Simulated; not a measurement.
# Superlattices: Al5InSb5As, Al2InSb2As, AlIn2SbAs2 and AlIn5SbAs5 by DFT and G0W0, part 2 of 3

Wanted: a short ladder of methods on each member of a series (Al5InSb5As, Al2InSb2As, AlIn2SbAs2 and AlIn5SbAs5; superlattices).

PBEsol, HSE06 and G0W0, plane waves, PAW. Known limits of the many-body steps: not at the basis limit; mesh may overstate the screening; no spin-orbit coupling; coarse k mesh.

So far. Step 3 (Al5InSb5As, (InAs)1(AlSb)5 along [001]: G0W0): The gap on the mesh goes from 0.82 eV to 1.44 eV, a correction of +0.62 eV. Between the two edge states, bare exchange in place of the xc potential would open the gap by 4.88 eV, and correlation takes back 4.26 eV. Step 4 (Al5InSb5As, (InAs)1(AlSb)5 along [001]: HSE06): The gap stands +0.68 eV against PBEsol.

## Step 5: Al5InSb5As, (InAs)1(AlSb)5 along [001]: PBEsol+SOC

The many-body steps leave out spin-orbit coupling, so its effect is taken from a two-component run, with twice the bands.

This step: DFT, PBEsol with spin-orbit coupling, plane waves, PAW; PAW set soft_1.

The input, input.yaml:

```yaml
crystal:
  lattice:
    - [4.352056183, 0.0, 0.0]
    - [0.0, 4.3397031187, 0.0]
    - [0.0, 0.0, 18.3785229519]
  atoms:
    - { symbol: In, position: [0.0, 0.0, 0.0503056873] }
    - { symbol: As, position: [0.5, 0.0, 0.1330910919] }
    - { symbol: Al, position: [0.5, 0.5, 0.203029881] }
    - { symbol: Sb, position: [0.0, 0.5, 0.2861740372] }
    - { symbol: Al, position: [0.0, 0.0, 0.369987771] }
    - { symbol: Sb, position: [0.5, 0.0, 0.4536652092] }
    - { symbol: Al, position: [0.5, 0.5, 0.5376318396] }
    - { symbol: Sb, position: [0.0, 0.5, 0.6212520614] }
    - { symbol: Al, position: [0.0, 0.0, 0.7052710812] }
    - { symbol: Sb, position: [0.5, 0.0, 0.7889160598] }
    - { symbol: Al, position: [0.5, 0.5, 0.8730585887] }
    - { symbol: Sb, position: [0.0, 0.5, 0.9556344932] }
kpoints:
  mp_grid: { grid: [6, 6, 2] }
  band_path:
    path:
      - [0.0, 0.0, 0.0]
      - [0.5, 0.0, 0.0]
      - [0.5, 0.5, 0.0]
      - [0.0, 0.5, 0.0]
      - [0.0, 0.0, 0.5]
      - [0.5, 0.0, 0.5]
      - [0.5, 0.5, 0.5]
      - [0.0, 0.5, 0.5]
    npoints: 1
hamiltonian:
  xc: pbesol
  pseudopotentials: { kind: paw_fr, paw: { folder: soft_1 }, xc_functional: pbe }
scf:
  occupations: { method: fermi_dirac, width: 0.02 }
  n_extra_bands: 16
magnetization:
  noncollinear: true
  spin_orbit: true
output:
  eigenvalues: true
```

Command:

```console
> dft run input.yaml --threads 3 --pin off --max-ram 92160MiB --backend cuda --events-out ev --progress --plain --runs-dir out --devices 1 --max-vram 13GiB
```

Numbers of over 12 decimals in the logs are rounded to 6 here.

Output:

```text
[...]
GPUs: using 1 of 1 available (devices: 1).
[...]
non-collinear run that drives no moment, with spin-orbit: no starting moment large enough to seed its density (crystal.atoms[].spin), no starting occupations that ask for one, no magnetisation constraint and no magnetic field, so the semilocal B_xc is pinned to zero
[...]
GPU FFT provider: cuFFT
GPU libraries: cuBLAS 13.8.2, cuFFT 12.4.0, cuSOLVER 12.3.4
Crystal: 12 atoms, lattice volume = 347.108 Å³
Basis set: ecut = 420 eV, 6789 PW (Γ)
Bands: 134, of which v1, the nominal top of the filled ones, is band 118 counted from 1 (117 counted from 0)
Symmetry: 4 space group operations + 4 with time reversal
[...]
k-points: 32 of 72
Projection manifold: j_resolved (fully-relativistic pseudo-atomic orbitals)
[...]
GPU buffer pool allocated for 112500 grid points (all kernels)
[...]
site 7: m = (+0.0000, +0.0000, +0.0000) μB, |m| = 0.0000 μB  (R = 1.10 Å)
  site 8: m = (+0.0000, +0.0000, +0.0000) μB, |m| = 0.0000 μB  (R = 1.10 Å)
  site 9: m = (+0.0000, +0.0000, +0.0000) μB, |m| = 0.0000 μB  (R = 1.10 Å)
  site 10: m = (+0.0000, +0.0000, +0.0000) μB, |m| = 0.0000 μB  (R = 1.09 Å)
  site 11: m = (+0.0000, +0.0000, +0.0000) μB, |m| = 0.0000 μB  (R = 1.09 Å)
Free energy (F): -45017.450977 eV
[...]
Internal energy: -45017.450977 eV  (E = F + TS)
E sigma→0 (E₀):  -45017.450977 eV
Fermi energy:    6.939181 eV
[...]
--- Band table (eV; the first three rows and the last of 32) ---
  k-point 0: bands = [... 114 lower, 6.5072, 6.5072, 6.6162, 6.6162, 7.2734, 7.2734, 7.5756, 7.5756, ... 12 higher]
  k-point 1: bands = [... 114 lower, 6.2383, 6.2383, 6.4025, 6.4025, 7.4142, 7.4142, 7.5376, 7.5376, ... 12 higher]
  k-point 2: bands = [... 114 lower, 5.8530, 5.8610, 6.3095, 6.3335, 7.7434, 7.7567, 8.0557, 8.0605, ... 12 higher]
  k-point 31: bands = [... 114 lower, 4.1123, 4.1123, 4.1358, 4.1358, 7.9398, 7.9398, 7.9518, 7.9518, ... 12 higher]
[key lines of the parts left out:]
SCF converged after 10 iterations
Magnetization: |M| = 0.0000 μB,  M = (+0.0000, +0.0000, +0.0000) μB
```

It took 19 s on 1 × NVIDIA H100 80GB HBM3 (shared by 6 runs) with 3 threads of AMD EPYC 7R13 (Zen 3), shared host; peak memory 1.3 GiB.

Numbers from this step:

| Quantity | Value |
| --- | --- |
| gap | 0.6572 eV |
| valence top at | Γ |
| conduction bottom at | Γ |
| least direct gap | 0.6572 eV |

The gap stands −0.16 eV against PBEsol.

## Step 6: Al2InSb2As, (InAs)2(AlSb)4 along [001]: PBEsol

This step: DFT, PBEsol, plane waves, PAW; PAW set soft_1.

The input, input.yaml:

```yaml
crystal:
  lattice:
    - [4.3461366241, 0.0, 0.0]
    - [0.0, 4.3295074233, 0.0]
    - [0.0, 0.0, 18.3449029213]
  atoms:
    - { symbol: In, position: [0.0, 0.0, 0.0484018923] }
    - { symbol: As, position: [0.5, 0.0, 0.1303453711] }
    - { symbol: In, position: [0.5, 0.5, 0.2128418106] }
    - { symbol: As, position: [0.0, 0.5, 0.2957213601] }
    - { symbol: Al, position: [0.0, 0.0, 0.3660373664] }
    - { symbol: Sb, position: [0.5, 0.0, 0.4495942021] }
    - { symbol: Al, position: [0.5, 0.5, 0.5336805127] }
    - { symbol: Sb, position: [0.0, 0.5, 0.6176473286] }
    - { symbol: Al, position: [0.0, 0.0, 0.7019290415] }
    - { symbol: Sb, position: [0.5, 0.0, 0.7858660113] }
    - { symbol: Al, position: [0.5, 0.5, 0.8703319099] }
    - { symbol: Sb, position: [0.0, 0.5, 0.9532408047] }
kpoints:
  mp_grid: { grid: [6, 6, 2] }
  band_path:
    path:
      - [[0.0, 0.0, 0.0], [0.5, 0.0, 0.0], [0.5, 0.5, 0.0], [0.0, 0.5, 0.0], [0.0, 0.0, 0.0], [0.0, 0.0, 0.5], [0.5, 0.0, 0.5], [0.5, 0.5, 0.5], [0.0, 0.5, 0.5], [0.0, 0.0, 0.5]]
      - [[0.5, 0.0, 0.0], [0.5, 0.0, 0.5]]
      - [[0.0, 0.5, 0.0], [0.0, 0.5, 0.5]]
      - [[0.5, 0.5, 0.0], [0.5, 0.5, 0.5]]
    npoints: 10
hamiltonian:
  xc: pbesol
  pseudopotentials: { kind: paw, paw: { folder: soft_1 }, xc_functional: pbe }
scf:
  occupations: { method: fermi_dirac, width: 0.02 }
  n_extra_bands: 8
output:
  eigenvalues: true
  write_density: true
  write_potential: true
  elf: true
  volumetric_format: npy
```

Output:

```text
[...]
GPUs: using 1 of 1 available (devices: 1).
[...]
GPU FFT provider: cuFFT
GPU libraries: cuBLAS 13.8.2, cuFFT 12.4.0, cuSOLVER 12.3.4
Crystal: 12 atoms, lattice volume = 345.189 Å³
Basis set: ecut = 420 eV, 6761 PW (Γ)
Bands: 72, of which v1, the nominal top of the filled ones, is band 64 counted from 1 (63 counted from 0)
Symmetry: 4 space group operations
[...]
k-points: 32 of 72
[...]
--- Band table (eV; the first three rows and the last of 32) ---
  k-point 0: bands = [... 60 lower, 5.9112, 6.4985, 6.5395, 6.6861, 7.2545, 7.6374, 7.9233, 8.0129, ... 4 higher]
  k-point 1: bands = [... 60 lower, 6.1368, 6.1967, 6.3311, 6.5796, 7.6109, 7.7453, 7.9597, 8.1115, ... 4 higher]
  k-point 2: bands = [... 60 lower, 5.8112, 5.9401, 6.0250, 6.4529, 7.9658, 8.0343, 8.4047, 8.5337, ... 4 higher]
  k-point 31: bands = [... 60 lower, 4.1681, 4.1926, 4.2109, 4.2379, 8.1342, 8.1555, 8.3053, 8.3133, ... 4 higher]
[key lines of the parts left out:]
SCF converged after 10 iterations
Free energy (F): -48409.609201 eV
Fermi energy:    6.971411 eV
```

The job ended after 16 s (1 × NVIDIA H100 80GB HBM3 (shared by 6 runs) with 3 threads; peak memory 1.3 GiB; 25 s of CPU time).

This step gave:

| Property | Result |
| --- | --- |
| gap | 0.5684 eV |
| valence top at | Γ |
| conduction bottom at | Γ |
| least direct gap | 0.5684 eV |

The gap is direct, at Γ.

Electronic bands along the path, in eV, zero at the top of the highest nominally filled band:

```tsv
point	band 61	band 62	band 63	band 64	band 65	band 66	band 67	band 68
Γ	-0.77	-0.19	-0.15	0.00	0.57	0.95	1.24	1.33
halfway	-0.84	-0.77	-0.70	-0.14	1.18	1.28	1.70	1.86
X	-1.04	-1.03	-1.00	-0.42	1.17	1.29	1.62	1.71
halfway	-1.78	-1.76	-1.72	-1.64	1.89	1.89	2.07	2.10
S	-2.35	-2.35	-2.34	-2.32	1.09	1.10	1.36	1.43
halfway	-1.81	-1.78	-1.71	-1.69	1.79	1.93	2.00	2.08
Y	-1.08	-1.06	-1.04	-1.00	1.14	1.28	1.66	1.73
halfway	-0.88	-0.85	-0.72	-0.36	1.11	1.47	1.64	1.93
Γ	-0.77	-0.19	-0.15	0.00	0.57	0.95	1.24	1.33
halfway	-0.66	-0.52	-0.22	-0.05	0.84	0.96	1.21	1.39
Z	-0.55	-0.49	-0.35	-0.11	0.92	1.06	1.27	1.43
halfway	-0.88	-0.82	-0.61	-0.17	1.16	1.41	1.73	1.92
U	-1.04	-1.03	-1.00	-0.42	0.87	0.94	1.88	2.13
halfway	-1.91	-1.77	-1.72	-1.70	1.72	1.78	1.86	1.93
R	-2.52	-2.49	-2.48	-2.45	1.45	1.47	1.62	1.63
halfway	-1.92	-1.90	-1.75	-1.72	1.62	1.79	1.87	1.96
T	-1.06	-1.04	-1.04	-1.00	0.85	0.92	2.08	2.08
halfway	-0.88	-0.79	-0.59	-0.46	1.12	1.61	1.68	1.91
Z	-0.55	-0.49	-0.35	-0.11	0.92	1.06	1.27	1.43
jump to X	-1.04	-1.03	-1.00	-0.42	1.17	1.29	1.62	1.71
halfway	-1.04	-1.03	-1.00	-0.42	1.00	1.08	1.77	1.93
U	-1.04	-1.03	-1.00	-0.42	0.87	0.94	1.88	2.13
jump to Y	-1.08	-1.06	-1.04	-1.00	1.14	1.28	1.66	1.73
halfway	-1.08	-1.06	-1.04	-1.00	0.98	1.06	1.89	1.91
T	-1.06	-1.04	-1.04	-1.00	0.85	0.92	2.08	2.08
jump to S	-2.35	-2.35	-2.34	-2.32	1.09	1.10	1.36	1.43
```

The cell holds 12 atoms: 2 In, 2 As, 4 Al and 4 Sb. Its edges and angles: a = 4.346 Å, b = 4.330 Å, c = 18.345 Å, α = 90.0°, β = 90.0°, γ = 90.0°. It derives from InAs. Regions: InAs, 4 atoms (2 In and 2 As); AlSb, 8 atoms (4 Al and 4 Sb). The structure's axis is c.

The structure was relaxed with PBEsol.

## Step 7: Al2InSb2As, (InAs)2(AlSb)4 along [001]: G0W0

This step: G0W0 on PBEsol, plane waves, PAW; PAW set soft_1.

input.yaml, the sections that differ from step 6:

```yaml
kpoints:
  mp_grid: { grid: [4, 4, 2] }
scf:
  occupations: { method: fixed }
gw:
  n_empty_bands: 1439
  ecut_chi: 150.0
  qp_bands: [v4, c4]
  qp_kpoints: band_edges
  screening: { model: contour_deformation }
# crystal, hamiltonian: as in step 6
# output: removed
```

Output:

```text
GPUs: using 1 of 1 available (devices: 1).
[...]
GPU FFT provider: cuFFT
GPU libraries: cuBLAS 13.8.2, cuFFT 12.4.0, cuSOLVER 12.3.4
Crystal: 12 atoms, lattice volume = 345.189 Å³
Basis set: ecut = 420 eV, 6761 PW (Γ)
Bands: 77, of which v1, the nominal top of the filled ones, is band 64 counted from 1 (63 counted from 0)
Symmetry: 4 space group operations
[...]
k-points: 18 of 32
[...]
13    62      5.6628   -14.4332     1.2309   -12.6882  0.7399     5.1179     5.1487  root ?
[...]
17    65      8.1367    -5.7868    -3.7276    -9.5157  0.7613     8.1381     8.1381  root
    17    66      8.1582    -5.7921    -3.7211    -9.5104  0.7621     8.1554     8.1554  root
    17    67      8.3116    -7.2533    -3.6792   -10.9625  0.7592     8.3416     8.3415  root
    17    68      8.3187    -6.1789    -3.7258    -9.8965  0.7655     8.3104     8.3104  root
[key lines of the parts left out:]
SCF converged after 10 iterations
Free energy (F): -48409.382961 eV
Fermi energy:    6.697307 eV
```

Run time: 4.7 min. Hardware: 1 × NVIDIA H100 80GB HBM3 (shared by 6 runs) with 3 threads; peak memory 10 GiB; 8.4 min of CPU time.

Numbers from this step:

```
bands summed                                 : 1503
RPA ε∞ on this mesh (eigenvalues)            : 18.37, 23.86, 28.92
plane waves in the screening matrix          : 1453
G0W0 gap on the mesh                         : 1.174 eV
k of the valence top                         : 0, 0, 0
k of the conduction bottom                   : 0, 0, 0
starting gap on the mesh                     : 0.5645 eV
least direct G0W0 gap on the computed points : 1.174 eV
```

The gap on the mesh goes from 0.56 eV to 1.17 eV, a correction of +0.61 eV. Between the two edge states, bare exchange in place of the xc potential would open the gap by 4.78 eV, and correlation takes back 4.17 eV.

## Step 8: Al2InSb2As, (InAs)2(AlSb)4 along [001]: HSE06

This step: DFT, HSE06, plane waves, PAW; PAW set soft_1.

Edit input.yaml of step 7 so:

```diff
@@ -20,12 +20,20 @@
   mp_grid: { grid: [4, 4, 2] }
+  band_path:
+    path:
+      - [0.0, 0.0, 0.0]
+      - [0.5, 0.0, 0.0]
+      - [0.5, 0.5, 0.0]
+      - [0.0, 0.5, 0.0]
+      - [0.0, 0.0, 0.5]
+      - [0.5, 0.0, 0.5]
+      - [0.5, 0.5, 0.5]
+      - [0.0, 0.5, 0.5]
+    npoints: 1
 hamiltonian:
-  xc: pbesol
-  pseudopotentials: { kind: paw, paw: { folder: soft_1 }, xc_functional: pbe }
+  xc: hse06
+  pseudopotentials: { kind: paw, paw: { folder: soft_1 } }
 scf:
   occupations: { method: fixed }
-gw:
-  n_empty_bands: 1439
-  ecut_chi: 150.0
-  qp_bands: [v4, c4]
-  qp_kpoints: band_edges
-  screening: { model: contour_deformation }
+  n_extra_bands: 8
+output:
+  eigenvalues: true
```

Output:

```text
[...]
GPUs: using 1 of 1 available (devices: 1).
[...]
GPU FFT provider: cuFFT
GPU libraries: cuBLAS 13.8.2, cuFFT 12.4.0, cuSOLVER 12.3.4
Crystal: 12 atoms, lattice volume = 345.189 Å³
Basis set: ecut = 420 eV, 6761 PW (Γ)
Bands: 72, of which v1, the nominal top of the filled ones, is band 64 counted from 1 (63 counted from 0)
Symmetry: 4 space group operations
[...]
k-points: 18 of 32
[...]
E sigma→0 (E₀):  -49028.240834 eV
Fermi energy:    6.455912 eV
[...]
--- Band table (eV; the first three rows and the last of 18) ---
  k-point 0: bands = [... 60 lower, 5.6250, 6.2668, 6.2858, 6.4559, 7.7667, 8.0399, 8.3135, 8.4325, ... 4 higher]
  k-point 1: bands = [... 60 lower, 5.8552, 5.9140, 6.0767, 6.3527, 8.0156, 8.1381, 8.3530, 8.5278, ... 4 higher]
  k-point 2: bands = [... 60 lower, 5.5295, 5.5304, 5.6990, 6.0519, 8.2493, 8.6022, 8.7848, 9.0644, ... 4 higher]
  k-point 17: bands = [... 60 lower, 3.7313, 3.7540, 3.7779, 3.8186, 8.5429, 8.5662, 8.7066, 8.7194, ... 4 higher]
[key lines of the parts left out:]
Free energy (F): -49028.240834 eV
```

The job ended after 92 s (1 × NVIDIA H100 80GB HBM3 (shared by 6 runs) with 3 threads; peak memory 2 GiB; 2.7 min of CPU time).

This step gave:

- gap: 1.311 eV
- valence top at: Γ
- conduction bottom at: Γ
- least direct gap: 1.311 eV

The gap stands +0.74 eV against PBEsol.

## Step 9: Al2InSb2As, (InAs)2(AlSb)4 along [001]: PBEsol+SOC

This step: DFT, PBEsol with spin-orbit coupling, plane waves, PAW; PAW set soft_1.

Edit input.yaml of step 8 so:

```diff
@@ -19,3 +19,3 @@
 kpoints:
-  mp_grid: { grid: [4, 4, 2] }
+  mp_grid: { grid: [6, 6, 2] }
   band_path:
@@ -32,8 +32,15 @@
 hamiltonian:
-  xc: hse06
-  pseudopotentials: { kind: paw, paw: { folder: soft_1 } }
+  xc: pbesol
+  pseudopotentials: { kind: paw_fr, paw: { folder: soft_1 }, xc_functional: pbe }
 scf:
-  occupations: { method: fixed }
-  n_extra_bands: 8
+  occupations: { method: fermi_dirac, width: 0.02 }
+  n_extra_bands: 16
+magnetization:
+  noncollinear: true
+  spin_orbit: true
 output:
   eigenvalues: true
+  write_density: true
+  write_potential: true
+  elf: true
+  volumetric_format: npy
```

Output:

```text
[...]
GPUs: using 1 of 1 available (devices: 1).
[...]
GPU FFT provider: cuFFT
GPU libraries: cuBLAS 13.8.2, cuFFT 12.4.0, cuSOLVER 12.3.4
Crystal: 12 atoms, lattice volume = 345.189 Å³
Basis set: ecut = 420 eV, 6761 PW (Γ)
Bands: 144, of which v1, the nominal top of the filled ones, is band 128 counted from 1 (127 counted from 0)
[...]
k-point 0: bands = [... 124 lower, 6.6969, 6.6969, 6.8299, 6.8299, 7.2620, 7.2620, 7.6383, 7.6383, ... 12 higher]
  k-point 1: bands = [... 124 lower, 6.3839, 6.3839, 6.6613, 6.6613, 7.6108, 7.6108, 7.7534, 7.7534, ... 12 higher]
  k-point 2: bands = [... 124 lower, 6.0596, 6.0671, 6.4970, 6.5107, 7.9667, 7.9668, 8.0295, 8.0373, ... 12 higher]
  k-point 31: bands = [... 124 lower, 4.3001, 4.3001, 4.3216, 4.3216, 8.1302, 8.1302, 8.1510, 8.1510, ... 12 higher]
[key lines of the parts left out:]
SCF converged after 10 iterations
Magnetization: |M| = 0.0000 μB,  M = (+0.0000, +0.0000, +0.0000) μB
Free energy (F): -48423.033633 eV
Fermi energy:    7.045959 eV
```

It took 20 s on 1 × NVIDIA H100 80GB HBM3 (shared by 6 runs) with 3 threads; peak memory 2.3 GiB; 33 s of CPU time.

This step gave:

* gap: 0.4320 eV
* valence top at: Γ
* conduction bottom at: Γ
* least direct gap: 0.4320 eV

The gap stands −0.14 eV against PBEsol.

## Step 10: AlIn2SbAs2, (InAs)4(AlSb)2 along [001]: PBEsol

This step: DFT, PBEsol, plane waves, PAW; PAW set soft_1.

The input, input.yaml:

```yaml
crystal:
  lattice:
    - [4.329325676, 0.0, 0.0]
    - [0.0, 4.3129781338, 0.0]
    - [0.0, 0.0, 18.2779023471]
  atoms:
    - { symbol: In, position: [0.0, 0.0, 0.0449319811] }
    - { symbol: As, position: [0.5, 0.0, 0.1274716839] }
    - { symbol: In, position: [0.5, 0.5, 0.2107259475] }
    - { symbol: As, position: [0.0, 0.5, 0.2932234998] }
    - { symbol: In, position: [0.0, 0.0, 0.3763090973] }
    - { symbol: As, position: [0.5, 0.0, 0.4588570733] }
    - { symbol: In, position: [0.5, 0.5, 0.5418396621] }
    - { symbol: As, position: [0.0, 0.5, 0.625465346] }
    - { symbol: Al, position: [0.0, 0.0, 0.6963228423] }
    - { symbol: Sb, position: [0.5, 0.0, 0.7805577729] }
    - { symbol: Al, position: [0.5, 0.5, 0.8655283476] }
    - { symbol: Sb, position: [0.0, 0.5, 0.9490212337] }
kpoints:
  mp_grid: { grid: [6, 6, 2] }
  band_path:
    path:
      - [[0.0, 0.0, 0.0], [0.5, 0.0, 0.0], [0.5, 0.5, 0.0], [0.0, 0.5, 0.0], [0.0, 0.0, 0.0], [0.0, 0.0, 0.5], [0.5, 0.0, 0.5], [0.5, 0.5, 0.5], [0.0, 0.5, 0.5], [0.0, 0.0, 0.5]]
      - [[0.5, 0.0, 0.0], [0.5, 0.0, 0.5]]
      - [[0.0, 0.5, 0.0], [0.0, 0.5, 0.5]]
      - [[0.5, 0.5, 0.0], [0.5, 0.5, 0.5]]
    npoints: 10
hamiltonian:
  xc: pbesol
  pseudopotentials: { kind: paw, paw: { folder: soft_1 }, xc_functional: pbe }
scf:
  occupations: { method: fermi_dirac, width: 0.02 }
  n_extra_bands: 8
output:
  eigenvalues: true
  write_density: true
  write_potential: true
  elf: true
  volumetric_format: npy
```

Output:

```text
[...]
GPUs: using 1 of 1 available (devices: 1).
[...]
GPU FFT provider: cuFFT
GPU libraries: cuBLAS 13.8.2, cuFFT 12.4.0, cuSOLVER 12.3.4
Crystal: 12 atoms, lattice volume = 341.290 Å³
Basis set: ecut = 420 eV, 6669 PW (Γ)
Bands: 82, of which v1, the nominal top of the filled ones, is band 74 counted from 1 (73 counted from 0)
Symmetry: 4 space group operations
[...]
k-points: 32 of 72
[...]
--- Band table (eV; the first three rows and the last of 32) ---
  k-point 0: bands = [... 70 lower, 6.2679, 6.8807, 6.9268, 7.0822, 7.1056, 8.0870, 8.4313, 8.5696, ... 4 higher]
  k-point 1: bands = [... 70 lower, 6.4983, 6.5698, 6.7361, 6.9878, 7.9498, 8.0830, 8.3581, 8.4810, ... 4 higher]
  k-point 2: bands = [... 70 lower, 6.1774, 6.2713, 6.3903, 6.8341, 8.2223, 8.4862, 8.6745, 8.8743, ... 4 higher]
  k-point 31: bands = [... 70 lower, 4.5437, 4.5695, 4.5784, 4.6106, 8.6110, 8.6454, 8.8110, 8.8176, ... 4 higher]
[key lines of the parts left out:]
SCF converged after 10 iterations
Free energy (F): -55221.495406 eV
Fermi energy:    7.096656 eV
```

Elapsed: 16 s, on 1 × NVIDIA H100 80GB HBM3 (shared by 6 runs) with 3 threads; peak memory 1.3 GiB.

This step gave:

| Quantity | Value |
| --- | --- |
| gap | 0.02336 eV |
| valence top at | Γ |
| conduction bottom at | Γ |
| least direct gap | 0.02336 eV |

At this level the gap is all but closed.

The electronic bands at the labelled points (eV, zero at the top of the highest nominally filled band):

```tsv
point	band 71	band 72	band 73	band 74	band 75	band 76	band 77	band 78
Γ	-0.81	-0.20	-0.16	0.00	0.02	1.00	1.35	1.49
halfway	-0.86	-0.80	-0.79	-0.13	1.09	1.21	1.49	1.85
X	-1.19	-1.18	-0.97	-0.39	1.14	1.19	1.36	1.51
halfway	-1.84	-1.81	-1.73	-1.65	1.93	1.96	2.14	2.23
S	-2.39	-2.39	-2.38	-2.36	1.18	1.20	1.52	1.61
halfway	-1.83	-1.83	-1.74	-1.70	1.79	1.98	2.18	2.22
Y	-1.22	-1.21	-1.03	-0.98	1.07	1.19	1.44	1.48
halfway	-0.89	-0.87	-0.78	-0.38	1.04	1.21	1.68	1.82
Γ	-0.81	-0.20	-0.16	0.00	0.02	1.00	1.35	1.49
halfway	-0.69	-0.68	-0.22	-0.04	0.50	1.00	1.31	1.52
Z	-0.58	-0.51	-0.35	-0.09	0.87	1.00	1.28	1.40
halfway	-0.89	-0.85	-0.69	-0.15	1.07	1.33	1.54	1.87
U	-1.10	-1.09	-0.97	-0.39	0.75	0.79	1.74	1.97
halfway	-1.97	-1.84	-1.74	-1.69	1.82	1.88	1.96	2.04
R	-2.54	-2.51	-2.50	-2.47	1.53	1.56	1.73	1.74
halfway	-1.97	-1.95	-1.77	-1.73	1.69	1.88	1.98	2.10
T	-1.11	-1.08	-1.03	-0.98	0.72	0.77	1.87	1.93
halfway	-0.91	-0.80	-0.63	-0.47	1.00	1.42	1.69	1.82
Z	-0.58	-0.51	-0.35	-0.09	0.87	1.00	1.28	1.40
jump to X	-1.19	-1.18	-0.97	-0.39	1.14	1.19	1.36	1.51
halfway	-1.19	-1.18	-0.97	-0.39	0.90	0.95	1.60	1.76
U	-1.10	-1.09	-0.97	-0.39	0.75	0.79	1.74	1.97
jump to Y	-1.22	-1.21	-1.03	-0.98	1.07	1.19	1.44	1.48
halfway	-1.22	-1.21	-1.03	-0.98	0.87	0.93	1.70	1.73
T	-1.11	-1.08	-1.03	-0.98	0.72	0.77	1.87	1.93
jump to S	-2.39	-2.39	-2.38	-2.36	1.18	1.20	1.52	1.61
```

The cell holds 12 atoms: 4 In, 4 As, 2 Al and 2 Sb. Its edges and angles: a = 4.329 Å, b = 4.313 Å, c = 18.278 Å, α = 90.0°, β = 90.0°, γ = 90.0°. It derives from InAs. Regions: InAs, 8 atoms (4 In and 4 As); AlSb, 4 atoms (2 Al and 2 Sb). The structure's axis is c.

The structure was relaxed with PBEsol.

(Continued in part 3 of 3.)

[Paths, hosts, dates, memory and timing lines, banners, echoed tables and standing remarks are left out of the program output.]

[Logs are printed without paths, hosts, clocks, repeated set-up lines and the standing remarks that a program may print on its own settings, such as how far it seeks lower states.]

[Runs of the session that timed out or met a known fault of the program may be left out.]

[Cells called generated may have been cut or substituted from an entry of the Crystallography Open Database or the Materials Project.]

[Hosts, paths, dates, database ids (printed as entryN), source tags and the programs' standing remarks are cut or masked in the printed files.]
